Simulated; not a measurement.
# One crystal, many levels of theory: MoSSe/MoSSe (bilayer of trigonal-prismatic sheets), part 2 of 2

Aim: the gap of MoSSe/MoSSe (bilayer of trigonal-prismatic sheets) at several levels of theory on one structure, with the time that each takes.

Density functionals, hybrids and G0W0, plane waves, PAW. Known limits of the many-body steps: finite bands, screening cutoff and k mesh; no spin-orbit coupling in G0W0.

So far. Step 3 (PBE+SOC on the 9×9×1 mesh): Over mesh and listed points the gap is 0.855 eV, from k = Γ to k = (0.167, 0.167, 0.000). The least direct gap found is 0.957 eV, at k = (0.333, 0.333, 0.000). On the 9×9×1 mesh alone the same run gives 0.861 eV, so that mesh misses an edge of PBE+SOC: 0.861 − 0.855 = +0.006 eV. PBE+SOC against PBE: 0.855 − 0.871 = −0.016 eV, with the same mesh, set of files (read in its fully relativistic form for the spin-orbit run) and cutoff, and both edges at the same k points.

## Step 5: G0W0@PBE, 6×6×1 mesh, 555 empty bands, screening to 75 eV, PAW set soft_1 files

G0W0 replaces the xc potential by a self-energy built once from the orbitals of the start. Levels are corrected in the window of bands that the input names, at points of the mesh.

This step: G0W0 on PBE, plane waves, PAW; PAW set soft_1.

File input.yaml:

```yaml
crystal:
  lattice:
    - [3.2141759517, 0.0, 0.0]
    - [-1.6070879759, 2.7835580264, 0.0]
    - [0.0, 0.0, 42.1]
  atoms:
    - { symbol: Mo, position: [0.3333333333, 0.6666666667, 0.4283084347] }
    - { symbol: S, position: [0.6666666667, 0.3333333333, 0.4647256237] }
    - { symbol: Se, position: [0.6666666667, 0.3333333333, 0.3877092541] }
    - { symbol: Mo, position: [0.6666666667, 0.3333333333, 0.5758482621] }
    - { symbol: S, position: [0.3333333333, 0.6666666667, 0.6122907459] }
    - { symbol: Se, position: [0.3333333333, 0.6666666667, 0.5352628189] }
  periodic: [true, true, false]
kpoints:
  mp_grid: { grid: [6, 6, 1] }
hamiltonian:
  xc: pbe
  pseudopotentials: { kind: paw, paw: { folder: soft_1 } }
scf:
  occupations: { method: fixed }
  convergence: { dr2_threshold: 1.0e-10 }
gw:
  n_empty_bands: 555
  ecut_chi: 75.0
  qp_bands: [v2, c2]
  qp_kpoints: band_edges
  screening: { model: contour_deformation }
```

Started as:

```
> dft run input.yaml --threads 4 --pin off --max-ram 17510MiB --backend cpu --events-out ev --progress --plain --runs-dir out
```

Numbers of over 12 decimals in the logs are rounded to 6 here.

What it wrote:

```text
[...]
Crystal: 6 atoms, lattice volume = 376.662 Å³
Basis set: ecut = 420 eV, 7473 PW (Γ)
Bands: 44, of which v1, the nominal top of the filled ones, is band 36 counted from 1 (35 counted from 0)
Symmetry: 6 space group operations
[...]
k-points: 7 of 36 (time reversal used)
[...]
2    38     -3.7487   -15.3637    -4.0126   -20.0358  0.7154    -3.0753    -3.0892  root *
[...]
6    35     -5.9483   -19.0676     0.5515   -18.6193  0.7231    -5.8453    -5.8450  root
     6    36     -5.3105   -19.0386     0.5263   -18.6215  0.7231    -5.2015    -5.2013  root
     6    37     -4.2590   -16.0327    -3.7548   -20.4645  0.7179    -3.5692    -3.5820  root
     6    38     -3.6195   -16.0306    -3.7641   -20.4767  0.7171    -2.9247    -2.9374  root
[key lines of the parts left out:]
SCF converged after 17 iterations
Free energy (F): -22658.991996 eV
Fermi energy:    -5.139091 eV
```

Wall time 9 min (4 threads of Intel Xeon Platinum 8375C at 2.90GHz (Ice Lake), shared host); peak memory 7 GiB; 32 min of CPU time.

Numbers from this step:

```yaml
bands_summed: 591
plane_waves_in_the_screening_matrix: 539
g0w0_gap_over_the_corrected_points: 1.341 eV
k_of_the_valence_top: 0, 0, 0
k_of_the_conduction_bottom: 0.1667, 0.1667, 0
starting_gap_on_the_mesh: 0.8740 eV
z_at_the_valence_top: 0.7256
z_at_the_conduction_bottom: 0.7327
least_direct_g0w0_gap_over_the_corrected_points: 1.619 eV
```

Over all 7 irreducible mesh points the G0W0 gap is 1.341 eV, from k = Γ to k = (0.167, 0.167, 0.000). The PBE gap of this run on the mesh is 0.874 eV. The two states that bound the G0W0 gap lie that far apart at the start, so the correction of the gap is 1.341 − 0.874 = +0.467 eV. The program's warnings for this run: eigensolver not converged; metallic iterate.

## Step 6: Gap and time by level

Each gap is the least one over the points named; times are wall times on shared hosts, not benchmarks. A G0W0 time includes the run's own self-consistent start. Runs with listed points see these and the mesh alone, so an edge that moves elsewhere is missed. Rows marked * are further runs, not shown as steps, whose inputs differ from the G0W0 step on the same start in the columns given; solver thresholds can differ too.

```
    level   mesh       files, cutoff  bands summed, screening                         points  gap (eV)  valence top      conduction bottom  least direct gap (eV)     time
      PBE  9×9×1  soft_1 PAW, 420 eV                        -                  mesh and path     0.871            Γ  (0.167, 0.167, 0.000)                  1.050     11 s
  PBE+SOC  9×9×1  soft_1 PAW, 420 eV                        -         mesh and listed points     0.855            Γ  (0.167, 0.167, 0.000)                  0.957     51 s
    HSE06  6×6×1  soft_1 PAW, 420 eV                        -         mesh and listed points     1.317            Γ  (0.333, 0.333, 0.000)                  1.448  2.8 min
G0W0@PBE*  6×6×1  soft_1 PAW, 420 eV               260, 41 eV  all 7 irreducible mesh points     1.295            Γ  (0.167, 0.167, 0.000)                  1.642     95 s
 G0W0@PBE  6×6×1  soft_1 PAW, 420 eV               591, 75 eV  all 7 irreducible mesh points     1.341            Γ  (0.167, 0.167, 0.000)                  1.619    9 min
```

## Step 7: Results

| Property | Result |
| --- | --- |
| PBE, over mesh and path | 0.871 eV |
| PBE+SOC, over mesh and listed points | 0.855 eV |
| HSE06, over mesh and listed points | 1.317 eV |
| G0W0@PBE (591 bands, 6×6×1), over all 7 irreducible mesh points | 1.341 eV |
| known limits | finite bands, screening cutoff and k mesh; no spin-orbit coupling in G0W0 |

In words: The rows run from 0.855 eV (PBE+SOC) to 1.341 eV (G0W0@PBE (591 bands, 6×6×1)). They differ in mesh, bands and screening cutoff of G0W0 and the points over which the gap was sought as well as in level, so only pairs that share these are like for like. PBE+SOC against PBE: 0.855 − 0.871 = −0.016 eV, with the same mesh, set of files (read in its fully relativistic form for the spin-orbit run) and cutoff, and both edges at the same k points. The spin-orbit run sees mesh and listed points alone, so its gap is an upper bound: the coupling can move an edge off these points, the more so as this crystal has no centre of inversion, and the change over the zone, its sign included where it is small, is not known. G0W0@PBE (591 bands, 6×6×1) moves the gap of its own start on the mesh by 1.341 − 0.874 = +0.467 eV, between the same two levels. Both edges that PBE shows over mesh and path lie at k points where levels were corrected. Levels at other points were not corrected, so a lower G0W0 gap elsewhere in the zone is not ruled out. What spin-orbit coupling does to the G0W0 levels was not computed, so no sum with the G0W0 gap is formed. For G0W0@PBE: from 260 bands and 41 eV to 591 bands and 75 eV the gap moves by 1.341 − 1.295 = +0.046 eV; bands and screening cutoff rise together, so their parts are not told apart. Two runs can't test a law of convergence, so the limit is not known. For G0W0@PBE (591 bands, 6×6×1): the program's warnings for this run: eigensolver not converged; metallic iterate. For the further run with 260 bands on the 6×6×1 mesh, the program warns: metallic iterate. The G0W0 runs are scalar-relativistic. No pair of G0W0 runs that differ in the mesh alone is shown (6×6×1 is a supercell whose nearest images lie 19 Å apart), so the error from the mesh is not known here. G0W0 is shown with one set of atomic data (soft_1 PAW), so the error from the files is not known here.

[Paths, hosts, dates, memory and timing lines, banners, echoed tables and standing remarks are left out of the program output.]

[Logs are printed without paths, hosts, clocks, repeated set-up lines and the standing remarks that a program may print on its own settings, such as how far it seeks lower states.]

[Runs of the session that timed out or met a known fault of the program may be left out.]

[Cells called generated may have been cut or substituted from an entry of the Crystallography Open Database or the Materials Project.]

[Hosts, paths, dates, database ids (printed as entryN), source tags and the programs' standing remarks are cut or masked in the printed files.]
